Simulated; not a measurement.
# Photoemission of C(111) with CH2Cl on 25 % of the top atoms and H on the rest, part 2 of 3

What would XPS and angle-resolved spectra of C(111) with CH2Cl on 25 % of the top atoms and H on the rest look like?

DFT, PBE, plane-wave PAW, default files, scalar-relativistic.

So far: The starting structure; Layer-resolved bands, DOS and potential.

## Step 2: Layer-resolved bands, DOS and potential (continued)

A(k,E), bottom over k along the path and E. Zero: valence-band maximum.

Values in eV⁻¹, 12 rows by 16 columns, each cell a mean:
```
0.40 0.51 0.33 0.32 0.41 0.51 0.66 0.58 0.38 0.40 0.42 0.71 0.59 0.40 0.38 0.39
0.03 0.04 0.43 0.32 0.23 0.21 0.17 0.18 0.27 0.29 0.59 0.38 0.33 0.15 0.04 0.03
0.01 0.01 0.03 0.47 0.41 0.17 0.22 0.21 0.16 0.61 0.30 0.04 0.02 0.01 0.01 0.01
0.00 0.00 0.01 0.03 0.36 0.66 0.60 0.63 0.64 0.14 0.02 0.01 0.01 0.01 0.00 0.00
0.00 0.00 0.01 0.01 0.03 0.07 0.14 0.11 0.04 0.02 0.01 0.01 0.01 0.00 0.00 0.00
0.00 0.00 0.00 0.01 0.02 0.03 0.07 0.05 0.03 0.01 0.01 0.01 0.01 0.00 0.00 0.00
0.00 0.00 0.01 0.01 0.04 0.28 0.60 0.50 0.14 0.02 0.01 0.01 0.01 0.01 0.00 0.00
0.01 0.01 0.02 0.13 0.31 0.76 0.93 0.90 0.57 0.31 0.05 0.02 0.02 0.01 0.01 0.01
0.01 0.03 0.17 0.18 0.53 0.61 0.33 0.42 0.63 0.44 0.44 0.31 0.18 0.06 0.02 0.01
0.07 0.23 0.17 0.50 0.59 0.31 0.12 0.15 0.46 0.46 0.47 0.44 0.45 0.46 0.23 0.06
0.71 0.45 0.53 0.60 0.56 0.22 0.17 0.18 0.35 0.53 0.43 0.51 0.51 0.41 0.38 0.68
0.36 0.36 0.50 0.46 0.21 0.08 0.11 0.10 0.11 0.32 0.23 0.29 0.39 0.57 0.70 0.41
```
Columns: k along the path (Å⁻¹) from 0 to 3.93; rows upwards: E (eV) from -6.24 to 7.16.

Peaks of A(k,E) at the labelled points: for each region the eleven nearest the zero at most, each over 6 % of that point's highest, less those above the energy where the solved bands run out; weight and spread sum the levels within three half widths or 0.3 eV, so near peaks share levels. Peaks of the spectral function, the first 40 of 95 rows:

```csv
point,weight on,E (eV),A (1/eV),weight near the peak,rms spread of levels (eV)
K,total,-5.56,2.423,1.153,0.104
K,total,-4.86,4.775,2.927,0.141
K,total,-2.74,0.788,0.447,0.094
K,total,3.3,0.561,0.256,0
K,total,4.98,0.765,0.342,0.016
K,total,6.02,0.972,0.511,0.074
K,top,-5.56,1.02,0.532,0.116
K,top,-4.82,0.769,0.498,0.163
K,top,-4.52,0.515,0.545,0.23
K,top,-4.1,0.307,0.283,0.262
K,top,-2.74,0.725,0.432,0.094
K,top,-1.74,0.102,0.042,0.071
K,top,3.3,0.513,0.237,0
K,top,4.98,0.637,0.29,0.016
K,top,6.02,0.793,0.434,0.074
K,middle,-5.56,0.636,0.274,0.106
K,middle,-4.86,2.44,1.403,0.122
K,bottom,-5.58,0.767,0.346,0.078
K,bottom,-4.86,1.588,1.025,0.143
Γ,total,-5.1,1.694,0.871,0.084
Γ,total,-3.26,0.931,0.569,0.13
Γ,total,-3.04,0.905,0.687,0.207
Γ,total,-1.98,4.445,1.99,0.005
Γ,total,-1.08,5.992,2.87,0.036
Γ,total,0,4.38,1.994,0.005
Γ,total,2.92,2.336,1.409,0.153
Γ,total,3.22,1.376,1.409,0.153
Γ,total,3.96,1.29,0.476,0
Γ,total,4.52,2.266,0.954,0
Γ,total,5.16,1.988,0.824,0
Γ,top,-5.1,0.532,0.285,0.101
Γ,top,-3.24,0.504,0.316,0.127
Γ,top,-3.04,0.44,0.428,0.229
Γ,top,-2.72,0.355,0.238,0.153
Γ,top,-1.98,0.453,0.184,0.005
Γ,top,-1.08,1.27,0.618,0.037
Γ,top,0,0.522,0.23,0.005
Γ,top,3.24,0.859,0.394,0.063
Γ,top,3.96,0.914,0.4,0
Γ,top,4.52,0.251,0.058,0
```

The DOS has structure finer than the step of the table below, so its rows give means over 1 eV, whole bins alone (the curve runs from -22.3 to 7.84 eV). Peaks (eV: height): total -6.0: 15.5, -4.8: 16.2, 6.6: 15.0, 7.6: 15.8; C 2p -6.0: 12.6, -4.8: 13.5, -4.4: 10.7, -3.3: 9.67; C 2s -15.6: 3.91, -14.7: 5.12, -13.6: 3.42, -10.0: 3.62; H 1s -4.4: 1.56, 4.9: 1.55, 5.7: 1.63, 6.5: 1.54; Cl 3p -5.5: 1.02, -2.9: 4.40, 3.2: 2.10.

Table of DOS by E, zero at the valence-band maximum; means over each step; values in states/eV/cell:

```csv
E (eV),total,C 2p,C 2s,H 1s,Cl 3p,Cl 3s
-21,0.0404,0.00407,0.0346,0.00142,9.7e-6,2.0e-5
-20,1.04,0.199,0.802,0.0286,2.4e-4,6.4e-4
-19,1.77,0.507,1.18,0.0615,0.00118,0.00723
-18,2.56,0.833,1.56,0.0915,0.00445,0.0524
-17,4.57,1.24,2.04,0.199,0.0360,1.03
-16,4.71,1.69,2.63,0.135,0.00185,0.224
-15,4.28,1.61,2.45,0.129,0.00104,0.0596
-14,3.58,1.38,1.98,0.147,0.00477,0.0579
-13,3.75,1.50,1.79,0.265,0.0287,0.148
-12,4.60,2.53,1.58,0.303,0.0335,0.122
-11,6.10,3.77,1.83,0.368,0.0359,0.0466
-10,4.88,3.00,1.50,0.290,0.0320,0.0280
-9,3.12,2.10,0.754,0.230,0.0188,0.00415
-8,8.87,6.67,1.15,0.832,0.129,0.0233
-7,7.80,6.12,0.723,0.680,0.211,0.0229
-6,11.2,8.92,0.658,0.832,0.719,0.0368
-5,12.1,9.72,0.598,1.13,0.627,0.0131
-4,9.89,8.55,0.345,0.754,0.212,0.00137
-3,11.9,8.36,0.229,0.600,2.67,6.9e-4
-2,5.64,4.90,0.0997,0.282,0.339,4.4e-4
-1,3.09,2.72,0.0559,0.202,0.103,4.6e-4
0,0.449,0.446,4.0e-4,5.4e-4,4.1e-4,2.2e-5
1,0,0,0,0,0,0
2,0,0,0,0,0,0
3,2.71,0.869,0.256,0.206,0.542,0.0827
4,2.05,0.292,0.186,0.457,0.0495,0.00410
5,4.94,0.914,0.520,0.874,0.0326,0.00359
6,9.93,2.91,1.57,1.15,0.0281,0.00496
7,13.1,5.01,1.68,0.996,0.0289,0.00415
```

Simulated valence spectra by photon energy, shown to 13 eV, since a deeper line would dwarf them at some energies; the 100 % can be that line's tail at the edge; this run's widths, added to any smearing of the DOS itself: Gaussian 0.6 eV, Lorentzian 0.05 eV. The intensity by binding energy, zero at the valence-band maximum; values in % of the maximum within 13 eV:

```csv
binding energy (eV),21.2 eV,40.8 eV,600 eV,1486.7 eV,5414.7 eV
-1.0,0.222,0.237,0.123,0.131,0.0980
-0.5,0.620,0.672,0.198,0.188,0.127
0.0,3.67,4.06,0.635,0.465,0.248
0.5,8.57,9.48,1.90,1.64,1.08
1.0,20.3,21.9,5.94,5.38,3.16
1.5,33.0,35.2,10.7,9.76,5.51
2.0,41.2,43.0,16.4,15.4,8.42
2.5,75.8,63.6,63.7,63.4,32.1
3.0,98.3,75.6,94.4,94.3,47.0
3.5,67.7,67.0,36.1,35.6,20.3
4.0,69.6,77.3,21.0,20.3,14.1
4.5,86.1,94.5,30.3,30.9,22.5
5.0,88.7,96.6,40.5,42.8,31.5
5.5,82.2,90.1,43.3,46.6,35.2
6.0,83.8,94.3,43.2,47.9,39.1
6.5,57.0,64.9,30.8,35.4,31.4
7.0,55.1,65.8,27.5,32.7,30.6
7.5,57.5,70.3,30.5,37.7,37.1
8.0,57.0,69.8,32.7,41.1,40.7
8.5,38.4,47.7,23.7,30.1,29.7
9.0,21.5,28.4,21.0,28.1,28.3
9.5,13.7,18.6,15.9,21.7,22.6
10.0,31.1,42.7,40.4,56.2,60.0
10.5,33.6,46.2,42.5,59.3,64.1
11.0,31.6,49.5,46.5,65.1,70.8
11.5,-,39.0,38.8,54.3,58.4
12.0,-,32.9,38.8,58.7,73.4
12.5,-,29.5,45.2,72.3,98.7
```

Maxima picked by a test of local sharpness, so broad peaks and shoulders can be missing; peaks within 0.45 eV of a curve's cut are left out. Valence peaks, by row, the first 40 of 48 rows:

```csv
photon energy (eV),binding energy (eV),height (% of the maximum within 13 eV),main shell,its share (%)
21.2,10.19,33.34,C 2p,79.68
21.2,5.788,88.03,C 2p,79.72
21.2,4.838,91.67,C 2p,81.58
21.2,2.888,100,C 2p,57.86
40.8,18.34,19.3,C 2s,59.33
40.8,17.09,36.87,C 2s,46.73
40.8,15.79,34.91,C 2s,51.28
40.8,14.64,38.47,C 2s,52.21
40.8,10.84,52.87,C 2p,68.07
40.8,10.19,45.67,C 2p,68.31
40.8,5.838,98.38,C 2p,89.46
40.8,4.788,100,C 2p,89.6
40.8,2.988,75.73,C 2p,90.29
600,19.94,17.62,C 2s,98
600,18.34,35.86,C 2s,92.39
600,17.09,113.3,Cl 3s,57.89
600,15.84,64.87,C 2s,81.87
600,14.64,64.81,C 2s,91.78
600,12.84,47.8,C 2s,73.72
600,11.64,39.28,C 2s,85.94
600,10.84,48.89,C 2s,83.29
600,10.14,43.03,C 2s,84.79
600,9.038,21.15,C 2s,86.37
600,7.988,32.8,C 2s,66.69
600,5.788,46.34,Cl 3p,49.42
600,4.988,40.63,Cl 3p,46.1
600,2.888,100,Cl 3p,88.6
1487,19.94,25,C 2s,98.38
1487,18.34,51.99,C 2s,90.63
1487,17.09,218.2,Cl 3s,70.05
1487,14.64,94.09,C 2s,90.29
1487,12.74,74.86,C 2s,63.05
1487,10.84,68.4,C 2s,84.53
1487,10.14,59.89,C 2s,86.99
1487,9.038,28.4,C 2s,92.14
1487,8.038,41.23,C 2s,76.59
1487,5.788,50.64,Cl 3p,46.01
1487,2.888,100,Cl 3p,90.14
5415,19.94,25.63,C 2s,97.67
5415,17.04,368.8,Cl 3s,82.6
```

The planar mean, electrostatic potential oscillates, so the rows of the table below give means over windows of 1 Å about each position, cut where the curve ends. Its maxima inside the range that stand out by 2 % of the span (Å: eV): 7.3: -0.241, 9.5: -1.11, 11.5: -1.05, 13.5: -0.517. Its minima: 7.0: -1.27, 8.4: -19.8, 10.5: -20.0, 12.5: -20.4, 14.5: -2.51.

From the valence-band maximum. Table of planar mean, electrostatic potential by z; means over each step:

```csv
z (Å),"planar mean, electrostatic potential (eV)"
0,4.36
1,3.96
2,3.71
3,3.71
4,3.71
5,3.69
6,3.30
7,-0.103
8,-12.9
9,-8.54
10,-12.3
11,-9.69
12,-11.3
13,-10.4
14,-1.69
15,-1.50
16,1.02
17,4.59
18,4.86
19,4.87
20,4.87
21,4.83
```

The intensity has structure finer than the step of the table below, so its rows give means over 1 eV, whole bins alone (the curve runs from -22.3 to 1.44 eV). Peaks (eV: height): Cl K-beta -2.9: 99.9; Cl K-beta, E along x -2.8: 165; Cl K-beta, E along y -5.6: 37.2, -3.1: 76.5; Cl K-beta, E along z -5.6: 46.3, -3.1: 71.8; Cl L2,3 -17.1: 99.8, -12.5: 17.7.

Shapes are the site's partial DOS without matrix elements, which overweights lines from ligand s bands. Table of intensity by emission energy less the core level's binding energy, zero at the valence-band maximum; means over each step; 7 of 9 lines; values in % of the unpolarised maximum:

```csv
emission energy less the core level's binding energy (eV),Cl K-beta,"Cl K-beta, E along x","Cl K-beta, E along y","Cl K-beta, E along z","Cl L2,3",C K,"C K, E along x"
-21,0.122,0.103,0.131,0.132,0.112,0.267,0.218
-20,0.162,0.116,0.179,0.190,0.253,2.15,2.23
-19,0.262,0.132,0.314,0.341,1.11,5.07,5.20
-18,0.629,0.151,0.865,0.872,10.3,7.88,8.47
-17,1.30,0.176,1.95,1.79,74.2,11.4,11.3
-16,0.546,0.208,0.782,0.648,21.1,14.8,15.4
-15,0.431,0.249,0.582,0.461,5.91,15.0,16.7
-14,0.716,0.306,1.08,0.759,5.23,14.0,15.8
-13,1.68,0.387,2.86,1.79,12.2,14.7,15.7
-12,2.04,0.517,3.48,2.13,10.00,22.5,23.9
-11,2.27,0.743,3.99,2.07,3.89,35.5,32.4
-10,2.47,1.05,4.10,2.26,2.50,29.2,26.8
-9,3.16,2.15,4.29,3.06,0.588,24.0,26.2
-8,7.53,5.20,9.69,7.70,1.86,58.2,53.4
-7,14.6,10.8,14.8,18.2,2.11,59.3,61.7
-6,30.0,18.4,31.6,39.9,2.79,80.5,80.7
-5,30.8,19.6,33.3,39.4,1.15,91.1,82.6
-4,30.2,32.5,27.8,30.2,0.177,81.3,81.3
-3,83.8,127,64.4,60.6,0.0776,75.3,76.0
-2,36.9,62.9,24.2,23.7,0.0592,47.8,48.8
-1,9.74,10.4,9.11,9.76,0.0483,24.4,25.4
0,3.01,3.78,2.58,2.68,0.0147,5.27,7.40
```

Sums over each group's atoms; left-over states aren't shared out by site. Site centres, by row:

```csv
group,element,shell,occupied states,centre of occupied part (eV),centre up to the window's top (eV)
adsorbate,C,2s,1.074,-13.55,-8.016
adsorbate,C,2p,3.175,-7.055,-3.227
adsorbate,Cl,3s,1.875,-15.31,-14.34
adsorbate,Cl,3p,5.204,-4.205,-3.272
adsorbate,H,1s,4.143,-7.799,-2.943
layer 1,C,2s,3.869,-13.16,-9.533
layer 1,C,2p,12.5,-6.785,-4.893
layer 2,C,2s,3.765,-13.3,-10.21
layer 2,C,2p,12.1,-7.104,-5.293
layer 3,C,2s,3.793,-13.16,-10.18
layer 3,C,2p,12.15,-7.039,-5.333
middle,C,2s,3.79,-13.19,-10.22
middle,C,2p,12.16,-7.051,-5.422
other layers,C,2s,7.701,-13.07,-9.693
other layers,C,2p,24.67,-6.748,-4.973
other layers,H,1s,3.413,-7.144,-2.52
```

Shapes are the site's partial DOS without matrix elements, which overweights lines from ligand s bands. Emission peaks, by row, the first 40 of 44 rows:

```csv
line,energy (eV),height (%)
Cl K-beta,-5.588,34.79
Cl K-beta,-2.888,100
"Cl K-beta, E along x",-5.638,20.95
"Cl K-beta, E along x",-2.738,165.4
"Cl K-beta, E along y",-12.39,3.989
"Cl K-beta, E along y",-5.588,37.25
"Cl K-beta, E along y",-3.038,76.96
"Cl K-beta, E along z",-5.538,46.4
"Cl K-beta, E along z",-3.038,71.94
"Cl L2,3",-17.09,100
"Cl L2,3",-14.79,5.649
"Cl L2,3",-12.49,17.75
C K,-11.59,29.96
C K,-10.84,42.4
C K,-10.09,36.72
C K,-8.988,24.57
C K,-7.388,62.78
C K,-5.888,92.04
C K,-4.788,100
C K,-3.138,79.32
"C K, E along x",-11.64,33.79
"C K, E along x",-10.84,37.16
"C K, E along x",-10.04,33.79
"C K, E along x",-8.138,55.77
"C K, E along x",-7.088,66.54
"C K, E along x",-5.838,95.93
"C K, E along x",-4.738,91.1
"C K, E along x",-2.838,79.52
"C K, E along y",-11.64,34.46
"C K, E along y",-10.84,37.34
"C K, E along y",-10.04,34.13
"C K, E along y",-8.088,51.74
"C K, E along y",-7.188,59.25
"C K, E along y",-5.888,97.24
"C K, E along y",-4.738,91.91
"C K, E along y",-2.838,76.18
"C K, E along z",-15.74,14.4
"C K, E along z",-14.69,13.78
"C K, E along z",-12.34,17.48
"C K, E along z",-10.79,52.86
```

The spectra weight each projected shell by its atomic cross section (Dirac–Hartree–Slater) and angular factor, for linear light with the analyser at 10° from the polarisation. Broadening, on top of any smearing of the DOS itself: a Gaussian of 0.6 eV and a Lorentzian of 0.05 eV plus 0 times the binding energy (full widths), Fermi edge at 20 K. Each atom is damped by exp[−depth/(λ cos θ)], θ = 0° from the normal, λ from the universal curve. Curves are cut 10 eV under the photon energy, above any shell that the free atom's threshold puts out of reach, or at the lower edge of the window: 11.2 eV at 21.2 eV, 22.3 eV at 40.8 eV, 22.3 eV at 600 eV, 22.3 eV at 1486.7 eV and 22.3 eV at 5414.7 eV. Dipole terms alone, which is rough above 3 keV; no background, satellites or final-state effects.

Share of each shell in the spectrum's area (%), by photon energy:

```csv
shell,21.2 eV,40.8 eV,600 eV,1486.7 eV,5414.7 eV
C 2s,2.5,18.7,59.2,60.5,54.1
C 2p,79.3,75.2,7.9,2.7,0.6
Cl 3s,0.0,1.1,13.5,22.6,39.5
Cl 3p,10.7,0.5,19.1,13.9,5.7
H 1s,7.5,4.4,0.4,0.2,0.1
```

Regions along c: top from 12.6 to 19.6 Å, middle from 9.2 to 12.6 Å, bottom from 3.0 to 9.2 Å. The top region's edge passes close to a layer, so the weights are only a guide.

States with weight above 0.08 nearest the zero at K of the zone, within the window kept, -6.5 to 7.4 eV (levels that the program groups as degenerate share a row):

```csv
E (eV),"weight, total","weight, top","weight, middle","weight, bottom"
-4.92,0.43,0.03,0.20,0.21
-4.91,0.55,0.03,0.29,0.23
-4.88,0.18,0.04,0.10,0.03
-4.83,0.11,0.02,0.05,0.04
-4.82,0.71,0.14,0.49,0.08
-4.75,0.51,0.08,0.13,0.30
-4.49,0.43,0.15,0.14,0.14
-2.92,0.16,0.16,0.00,0.00
-2.72,0.28,0.27,0.01,0.00
3.30,0.26,0.24,0.02,0.00
```

States with weight above 0.08 nearest the zero at Γ of the zone, within the window kept, -6.5 to 7.4 eV (levels that the program groups as degenerate share a row):

```csv
E (eV),"weight, total","weight, top","weight, middle","weight, bottom"
-3.02,0.24,0.11,0.06,0.07
-2.71,0.12,0.11,0.01,0.00
-1.99,1.00,0.10,0.73,0.17
-1.98,0.99,0.09,0.73,0.17
-1.13,0.88,0.21,0.43,0.25
-1.07,1.00,0.21,0.34,0.45
-1.05,0.99,0.20,0.33,0.46
-0.01,1.00,0.11,0.52,0.36
0.00,1.00,0.12,0.53,0.35
2.91,0.99,0.01,0.05,0.85
```

The largest force component on a free atom is 0.014 eV/Å, so the atoms are at rest for these settings too.

Cost of the run (SCF, states at listed k-points and DOS, PBE, H9C25Cl, 35 atoms, k-mesh 6×6×1, cutoff 420 eV): 2.4 min of wall time on 4 threads of Arm Neoverse V2, shared host.

[end of part 2 of 3]

[Logs are printed without paths, hosts, clocks, repeated set-up lines and the standing remarks that a program may print on its own settings, such as how far it seeks lower states.]

[Hosts, paths, dates, database ids (printed as entryN), source tags and the programs' standing remarks are cut or masked in the printed files.]

[Maps of the electrostatic potential energy from the program leave out the sawtooth potential of an applied field or a dipole correction, so their vacuum need not be flat; work functions include it.]
